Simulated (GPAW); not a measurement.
Entries from a set of simulations; values are calculated unless marked as measured.

```
! title: A GW chain in GPAW: GeCl2 (2H monolayer)
! method: DFT, PBE, plane waves, PAW (and 1 further level or step)
! program: GPAW 26.7.0
! settings of one run: cutoff 550 eV, GPAW PAW setups 1.2.1 data release, 12×12×1 k-mesh
! cost: 4 runs, 6.5 min in all on 8 MPI ranks of Intel Xeon Platinum 8375C at 2.90GHz (Ice Lake), shared host (the runs of this entry)
! notes: Values taken over the cell’s volume include its vacuum. The start is a generated structure, not a measured one. Limits: no spin-orbit coupling. Bands and cutoff are finite, so the gap is not at the basis limit. The miss can reach some tenths of an eV and take either sign; the mesh is an error of its own.
! PBE gap: 3.02 eV, indirect
! G0W0 gap on the mesh: 4.76 eV
! GW settings: 9×9×1 mesh, 128 bands, screening to 48 eV, full frequency, Hilbert transform
! known limits: not at the basis limit; no spin-orbit coupling
CELL_PARAMETERS angstrom
3.77755 0.00000 0.00000
-1.88878 3.27146 0.00000
0.00000 0.00000 13.80000
ATOMIC_POSITIONS crystal
Ge 0.33333 0.66667 0.50000
Cl 0.66667 0.33333 0.61877
Cl 0.66667 0.33333 0.38123
```

[Paths, hosts, dates, memory and timing lines, banners, echoed tables and standing remarks are left out of the program output.]

[Logs are printed without paths, hosts, clocks, repeated set-up lines and the standing remarks that a program may print on its own settings, such as how far it seeks lower states.]

[Runs of the session that timed out or met a known fault of the program may be left out.]

[Hosts, paths, dates, database ids (printed as entryN), source tags and the programs' standing remarks are cut or masked in the printed files.]
